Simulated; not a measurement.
# Simulated STM of Ni monolayer on Fe(100), started ferromagnetic, part 4 of 5

Wanted: filled- and empty-state images of Ni monolayer on Fe(100), started ferromagnetic.

Plane-wave DFT, PBE, built-in PAW (the session's first sound run).

So far, work function, upper face (eV): step 2 (relaxation, PBE) 4.44; step 3 (images and spectra, PBE) 4.42; step 4 (another functional: hamiltonian.xc = "lda") 4.82.

## 5. Another functional: hamiltonian.xc = "r2scan"

This step: plane-wave DFT, r2SCAN, built-in PAW; Tersoff-Hamann images, but for the change named below.

The geometry is kept and the functional is r2SCAN; other changes against the main runs: but for the change named below files and cutoff 420 → 500.

Input file input.yaml:

```yaml
crystal:
  lattice:
    - [4.058792924, 0.0, 0.0]
    - [0.0, 4.058792924, 0.0]
    - [0.0, 0.0, 24.1228181818]
  atoms:
    - { symbol: Fe, position: [0.0, 0.5, 0.3523634733], spin: 2.5 }
    - { symbol: Fe, position: [0.5, 0.0, 0.3523634733], spin: 2.5 }
    - { symbol: Fe, position: [0.0, 0.0, 0.4118507185], spin: 2.5 }
    - { symbol: Fe, position: [0.5, 0.5, 0.4118507185], spin: 2.5 }
    - { symbol: Fe, position: [0.0, 0.5, 0.4716010173], spin: 2.5 }
    - { symbol: Fe, position: [0.5, 0.0, 0.4716010173], spin: 2.5 }
    - { symbol: Fe, position: [0.0, 0.0, 0.5295574355], spin: 2.5 }
    - { symbol: Fe, position: [0.5, 0.5, 0.5295574355], spin: 2.5 }
    - { symbol: Fe, position: [0.0, 0.5, 0.5898430171], spin: 2.5 }
    - { symbol: Fe, position: [0.5, 0.0, 0.5898430171], spin: 2.5 }
    - { symbol: Ni, position: [0.0, 0.0, 0.643182661], spin: 3.0 }
    - { symbol: Ni, position: [0.5, 0.5, 0.643182661], spin: 3.0 }
magnetization:
  spin_polarized: true
kpoints:
  mp_grid: { grid: [16, 16, 1] }
hamiltonian:
  xc: r2scan
scf:
  occupations: { method: fermi_dirac, width: 0.05 }
  convergence: { dr2_threshold: 1.0e-09 }
  n_extra_bands: 25
efield:
  axis: 3
  dipole_correction: true
  ramp_position: 0.97
  ramp_width: 0.06
output:
  band_densities: [{ e_range: [-0.5, 0] }, { e_range: [0, 0.5] }]
  write_potential: true
  write_density: true
  volumetric_format: npy
```

Started as:

```console
$ dft run input.yaml --threads 4 --pin off --max-ram 12288MiB --backend cpu --events-out ev --progress --plain --runs-dir out
```

Numbers of over 12 decimals in the logs are rounded to 6 here.

What it wrote:

```text
[...]
Crystal: 12 atoms, lattice volume = 397.394 Å³
Basis set: ecut = 500 eV, 10183 PW (Γ), exchange–correlation on 120×120×720 points (64 copies of the dense FFT grid, shifted against one another)
Bands: 123, of which v1, the nominal top of the filled ones, is band 98 counted from 1 (97 counted from 0)
Symmetry: 16 space group operations
k-points: 45 of 256
[...]
Starting moments: Σ|m| = 31 μB on 12 of 12 sites
[...]
SCF iter   1: F=—  HF=-56537.229812 eV  |F-HF|=—  |Δ(HF+E_count)|=         —  Δρ=5.23e-2 (↑2.51e-2 ↓5.23e-2)  dr2=3.06e1  dr2_τ=1.14e-1  dr2_m=4.64e0  M=29.759 μB ∫|m|=30.403 μB  β_m=1.00  ethr=3.10e-3  p=-0.000 e·Å  D=-2.40e-8 V/Å  ΔV_dip=0.00 eV  dr2_dipole=8.80e-2  V_vac-E_F(+/−)=7.44/7.44 eV  ⟨swp⟩=8.6  Hψ=55752  notcnv=0  defer=19
[...]
SCF iter  25: F=-56544.931887 eV  HF=-56544.931887 eV  |F-HF|=8.66e-10  |Δ(HF+E_count)|=  4.95e-10  Δρ=2.21e-7 (↑6.14e-8 ↓2.21e-7)  dr2=3.87e-10  dr2_τ=6.12e-13  dr2_m=3.07e-11  M=30.183 μB ∫|m|=33.334 μB  ethr=1.00e-12  p=-0.042 e·Å  D=-1.90e-2 V/Å  ΔV_dip=0.46 eV  dr2_dipole=1.13e-10  V_vac-E_F(+/−)=4.19/3.73 eV  ⟨swp⟩=10.2  Hψ=50866  notcnv=0
SCF 1 converged in 25 iterations: F = -56544.931887 eV  dr2 = 3.87e-10
[...]
this state was not tested for a lower state beside it, because the mixer in use, unlike msr1, does not test its closes by its own steps (another_mixer; see scf.mixing.algorithm and scf.lower_state_search)
[...]
SCF converged after 25 iterations
Magnetization: 30.1832 μB (113.0916 up, 82.9084 down)
Absolute magnetization: 33.3399 μB (∫|ρ↑−ρ↓|, with the PAW one-centre terms)
[...]
Per-site moments (μB) at R_I (Å): [(3.233598, 1.025266), (3.233598, 1.025266), (2.787144, 1.025266), (2.787144, 1.025266), (2.788716, 1.016547), (2.788716, 1.016547), (2.759422, 1.016547), (2.759422, 1.016547), (2.996602, 0.991207), (2.996602, 0.991207), (1.022714, 0.991207), (1.022714, 0.991207)]
Free energy (F): -56544.931887 eV
[...]
Internal energy: -56544.873148 eV  (E = F + TS)
E sigma→0 (E₀):  -56544.902518 eV
Entropy (-TS):   -0.058739 eV (-4.895 meV/atom)
Fermi energy:    3.880821 eV
Dipole field:    D = -0.019014 V/Å  (p = -0.041757 e·Å, saw-weighted, corrected)
Work function:   Φ+ = 4.1901 eV   Φ− = 3.7315 eV
[...]
--- Band table (eV; the first three rows and the last of 90) ---
  k-point 0 ↑: bands = [... 94 lower, 1.8495, 1.9022, 1.9022, 1.9099, 1.9895, 1.9942, 2.0078, 2.0159, ... 21 higher]
  k-point 1 ↑: bands = [... 94 lower, 1.8159, 1.8201, 1.9013, 1.9071, 1.9781, 1.9909, 2.0021, 2.0474, ... 21 higher]
  k-point 2 ↑: bands = [... 94 lower, 1.7189, 1.7503, 1.8771, 1.8993, 1.9211, 1.9822, 1.9873, 2.0350, ... 21 higher]
  k-point 44 ↓: bands = [... 94 lower, 5.0331, 5.0331, 5.2752, 5.2752, 5.8393, 5.8393, 5.8959, 5.8959, ... 21 higher]
--- Band densities, each state counted as filled ---
  window                                       electrons  max residual (eV)  cut levels
  e_range: [-0.5, 0]                 0.906250 + 3.328125             6.5e-6           0
  e_range: [0, 0.5]                  0.890625 + 4.765625             1.1e-5           0
```

Run time: 19 min. Hardware: 4 threads of Arm Neoverse V1, shared host; peak memory 6.2 GiB.

Numbers from this step:

```yaml
energy_at_zero_smearing: -56544.9025 eV
total_moment: 30.18 μB
work_function_upper_face: 4.190 eV
work_function_lower_face: 3.731 eV
dipole_along_the_normal: -0.04176 e·Å
decay_constant_at_minus_0p5_v: 1.080 Å⁻¹
decay_constant_at_plus_0p5_v: 1.117 Å⁻¹
step_between_the_vacuum_levels: 0.4587 eV
```

Tip height over the top atom over a1 and a2. Constant current at the density 6.227e-04 e/Å^3, sample bias -0.5 V.

Ten even steps from '_' (2.450 Å) to '@' (2.544 Å), each cell a mean:
```
@@@@@@@@%%##**++==--::....__________....::--==++**##%%@@@@@@
@@@@@@%%%%##**++==----::....______....::----==++**##%%%%@@@@
%%%%%%####****++====--::::..........::::--====++****####%%%%
########****++++++====------------------====++++++****######
********++++++++++++======================++++++++++++******
==========++++++++++++++++++++++++++++++++++++++++++========
----------====++++++********######********++++++====--------
::::::::----====++****######%%%%%%######****++====----::::::
__......::----==++**####%%%%@@@@@@%%%%####**++==----::......
______....::--==++**##%%%%@@@@@@@@@@%%%%##**++==--::....____
______....::--==++**##%%@@@@@@@@@@@@@@%%##**++==--::....____
______....::--==++**##%%@@@@@@@@@@@@@@%%##**++==--::....____
____....::----==++**##%%%%@@@@@@@@@@%%%%##**++==----::....__
......::::--====++****####%%%%%%%%%%####****++====--::::....
----------====++++++****##############****++++++====--------
============++++++++++++**************++++++++++++==========
++++++++++++++++++++++==================++++++++++++++++++++
####********++++++====------------------====++++++********##
%%%%######****++====----::::::::::::::----====++****######%%
@@@@%%%%####**++==----::......__......::----==++**####%%%%@@
@@@@@@%%%%##**++==--::....__________....::--==++**##%%%%@@@@
@@@@@@@@%%##**++==--::....__________....::--==++**##%%@@@@@@
```
Columns: a1 from 0 to 0.967; rows upwards: a2 from 0 to 0.967.

Tip height over the top atom over a1 and a2. Constant current at the density 5.287e-04 e/Å^3, sample bias -0.5 V, tip polarisation 0.4 along the up spin.

Ten even steps from '0' (2.44 Å) to '9' (2.55 Å), each cell a mean:
```
999987654321100000112345678999
999887654332110001123345678899
888776654432221112223445667788
777766555443333333334455566777
666655555544444444444555555666
444445555555555555555555554444
333344455566677777666555444333
222233445667788888776654433222
011123445677889998877654432111
000122345678999999987654322100
000112345678999999987654321100
000112345678999999987654321100
001123345678899999887654332110
112223445667788888776654432221
333334455566777777766555443333
444444555555666666655555544444
555555555554444444445555555555
777666555444333333344455566677
888776654433222222233445667788
998877654432111011123445677889
999987654322100000122345678999
999987654321100000112345678999
```
Columns: a1 from 0 to 0.967; rows upwards: a2 from 0 to 0.967.

Tip height over the top atom over a1 and a2. Constant current at the density 1.202e-03 e/Å^3, sample bias +0.5 V.

Ten even steps from '_' (2.36 Å) to '@' (2.61 Å), each cell a mean:
```
@@@@@@@@%%##**++==--::....__________....::--==++**##%%@@@@@@
@@@@@@%%%%##**++==--::::....______....::::--==++**##%%%%@@@@
%%%%%%####****++==----::::..........::::----==++****####%%%%
######******++++====----------------------====++++******####
******++++++++==================================++++++++****
====================++++++++++++++++++++++==================
------------====++++++******######******++++++====----------
::::::::::--====++++**######%%%%%%######**++++====--::::::::
__......::----==++**####%%%%@@@@@@%%%%####**++==----::......
______....::--==++**##%%%%@@@@@@@@@@%%%%##**++==--::....____
______....::--==++**##%%@@@@@@@@@@@@@@%%##**++==--::....____
______....::--==++**##%%@@@@@@@@@@@@@@%%##**++==--::....____
____....::::--==++**##%%%%@@@@@@@@@@%%%%##**++==--::::....__
......::::----==++****####%%%%%%%%%%####****++==----::::....
------------====++++******##########******++++====----------
==================++++++++**********++++++++================
++++++++++++======================================++++++++++
####******++++++====----------------------====++++++******##
%%%%######**++++====--::::::::::::::::::--====++++**######%%
@@@@%%%%####**++==----::......__......::----==++**####%%%%@@
@@@@@@%%%%##**++==--::....__________....::--==++**##%%%%@@@@
@@@@@@@@%%##**++==--::....__________....::--==++**##%%@@@@@@
```
Columns: a1 from 0 to 0.967; rows upwards: a2 from 0 to 0.967.

Tip height over the top atom over a1 and a2. Constant current at the density 8.785e-04 e/Å^3, sample bias +0.5 V, tip polarisation 0.4 along the up spin.

Ten even steps from '0' (2.38 Å) to '9' (2.60 Å), each cell a mean:
```
999987654321100000112345678999
999887654322110001122345678899
888776654332211111223345667788
777666554433333333333445566677
666555544444444444444444555566
444444444455555555555444444444
333333445556667776665554433333
222223345567778887776554332222
011123345677889998877654332111
000112345678899999887654321100
000112345678999999987654321100
000112345678999999987654321100
001122345678899999887654322110
111223345667788888776654332211
333333445566677777666554433333
444444444555566666555544444444
555555444444444444444444455555
776665554433333333333445556667
887776554332222222223345567778
998877654332111011123345677889
999887654321100000112345678899
999987654321100000112345678999
```
Columns: a1 from 0 to 0.967; rows upwards: a2 from 0 to 0.967.

Site moment by atom:

```tsv
atom	site moment (μB)
Fe1	3.23
Fe2	3.23
Fe3	2.79
Fe4	2.79
Fe5	2.79
Fe6	2.79
Fe7	2.76
Fe8	2.76
Fe9	3.00
Fe10	3.00
Ni11	1.02
Ni12	1.02
```

The work function comes to 4.19 eV, -0.23 eV from the first level.

## 6. Varying the input

This step: plane-wave DFT, PBE, built-in PAW; Tersoff-Hamann images.

A run with a changed input: it repeats the earlier run that gave the images with kpoints.mp_grid.grid from [16, 16, 1] to [4, 4, 1]; its output block differs too.

Edit input.yaml of step 5 so:

```diff
@@ -21,5 +21,5 @@
 kpoints:
-  mp_grid: { grid: [16, 16, 1] }
+  mp_grid: { grid: [4, 4, 1] }
 hamiltonian:
-  xc: r2scan
+  xc: pbe
 scf:
```

What it wrote:

```text
[...]
Crystal: 12 atoms, lattice volume = 397.394 Å³
Basis set: ecut = 420 eV, 7809 PW (Γ)
Bands: 123, of which v1, the nominal top of the filled ones, is band 98 counted from 1 (97 counted from 0)
Symmetry: 16 space group operations
k-points: 6 of 16
[...]
Starting moments: Σ|m| = 31 μB on 12 of 12 sites
[...]
SCF iter   1: F=—  HF=-56476.616325 eV  |F-HF|=—  |Δ(HF+E_count)|=         —  Δρ=5.39e-2 (↑3.17e-2 ↓5.39e-2)  dr2=3.30e1  dr2_m=5.34e0  M=28.552 μB ∫|m|=28.846 μB  β_m=1.00  ethr=3.10e-3  p=-0.000 e·Å  D=-2.49e-7 V/Å  ΔV_dip=0.00 eV  dr2_dipole=1.89e-2  V_vac-E_F(+/−)=7.27/7.27 eV  ⟨swp⟩=8.2  Hψ=7231  notcnv=0  defer=3
[...]
SCF iter  18: F=-56479.470321 eV  HF=-56479.470321 eV  |F-HF|=4.00e-10  |Δ(HF+E_count)|=  1.09e-10  Δρ=2.48e-7 (↑1.08e-7 ↓2.48e-7)  dr2=5.13e-10  dr2_m=2.68e-11  M=27.560 μB ∫|m|=28.957 μB  ethr=1.00e-12  p=-0.052 e·Å  D=-2.36e-2 V/Å  ΔV_dip=0.57 eV  dr2_dipole=3.11e-11  V_vac-E_F(+/−)=4.40/3.83 eV  ⟨swp⟩=9.1  Hψ=5442  notcnv=0
SCF 1 converged in 18 iterations: F = -56479.470321 eV  dr2 = 5.13e-10
[...]
SCF converged after 18 iterations
Magnetization: 27.5595 μB (111.7798 up, 84.2202 down)
Absolute magnetization: 28.9580 μB (∫|ρ↑−ρ↓|, with the PAW one-centre terms)
[...]
Per-site moments (μB) at R_I (Å): [(2.964730, 1.025266), (2.964730, 1.025266), (2.385698, 1.025266), (2.385698, 1.025266), (2.471092, 1.016547), (2.471092, 1.016547), (2.423681, 1.016547), (2.423681, 1.016547), (2.679747, 0.991207), (2.679747, 0.991207), (0.896383, 0.991207), (0.896383, 0.991207)]
Free energy (F): -56479.470321 eV
[...]
Internal energy: -56479.357169 eV  (E = F + TS)
E sigma→0 (E₀):  -56479.413745 eV
Entropy (-TS):   -0.113152 eV (-9.429 meV/atom)
Fermi energy:    3.750738 eV
Dipole field:    D = -0.023638 V/Å  (p = -0.051913 e·Å, saw-weighted, corrected)
Work function:   Φ+ = 4.3969 eV   Φ− = 3.8267 eV
[...]
--- Band table (eV; the first three rows and the last of 12) ---
  k-point 0 ↑: bands = [... 94 lower, 2.5450, 2.5793, 2.5793, 2.6601, 2.6658, 2.6945, 2.7260, 2.7656, ... 21 higher]
  k-point 1 ↑: bands = [... 94 lower, 2.4388, 2.4555, 2.5198, 2.5672, 2.6412, 2.6444, 2.6572, 2.6617, ... 21 higher]
  k-point 2 ↑: bands = [... 94 lower, 2.4645, 2.4645, 2.5328, 2.5328, 2.5492, 2.5492, 2.6061, 2.6061, ... 21 higher]
  k-point 5 ↓: bands = [... 94 lower, 4.5784, 4.5784, 4.8619, 4.8619, 5.1208, 5.1208, 5.1350, 5.1350, ... 21 higher]
--- Band densities, each state counted as filled ---
  window                                       electrons  max residual (eV)  cut levels
  e_range: [-0.5, 0]                 3.750000 + 3.812500             5.7e-6           0
  e_range: [0, 0.5]                  1.625000 + 4.875000             5.1e-6           0
```

Run time: 68 s. Hardware: 4 threads; peak memory 1.5 GiB; 4.4 min of CPU time.

```tsv
quantity	this run	earlier run	difference
work function, upper face (eV)	4.397	4.424	-0.027
work function, lower face (eV)	3.827	3.880	-0.053
dipole along the normal (e·Å)	-0.05191	-0.04960	-0.0023
total moment (μB)	27.56	28.00	-0.44
decay constant at -0.5 V (Å⁻¹)	1.072	1.079	-0.0078
corrugation at -0.5 V, setpoint from 2.5 Å (Å)	0.1675	0.1568	0.011
corrugation at -0.5 V, setpoint from 2.5 Å, polarised tip (Å)	0.1637	0.1601	0.0036
decay constant at +0.5 V (Å⁻¹)	1.163	1.154	0.0091
corrugation at +0.5 V, setpoint from 2.5 Å (Å)	0.2588	0.2640	-0.0052
```

What moves beyond 0.01 in its unit (for the dipole 0.5 % and 5e-5 e·Å, for corrugations under 0.1 Å a tenth of their size): total moment (-0.445 μB), dipole along the normal (-0.00232 e·Å), work function, lower face (-0.0529 eV), work function, upper face (-0.0275 eV) and corrugation at -0.5 V, setpoint from 2.5 Å (+0.0107 Å).

The change shows in the results, which are not taken further.

(Continued in part 5 of 5.)

[Logs are printed without paths, hosts, clocks, repeated set-up lines and the standing remarks that a program may print on its own settings, such as how far it seeks lower states.]

[Hosts, paths, dates, database ids (printed as entryN), source tags and the programs' standing remarks are cut or masked in the printed files.]
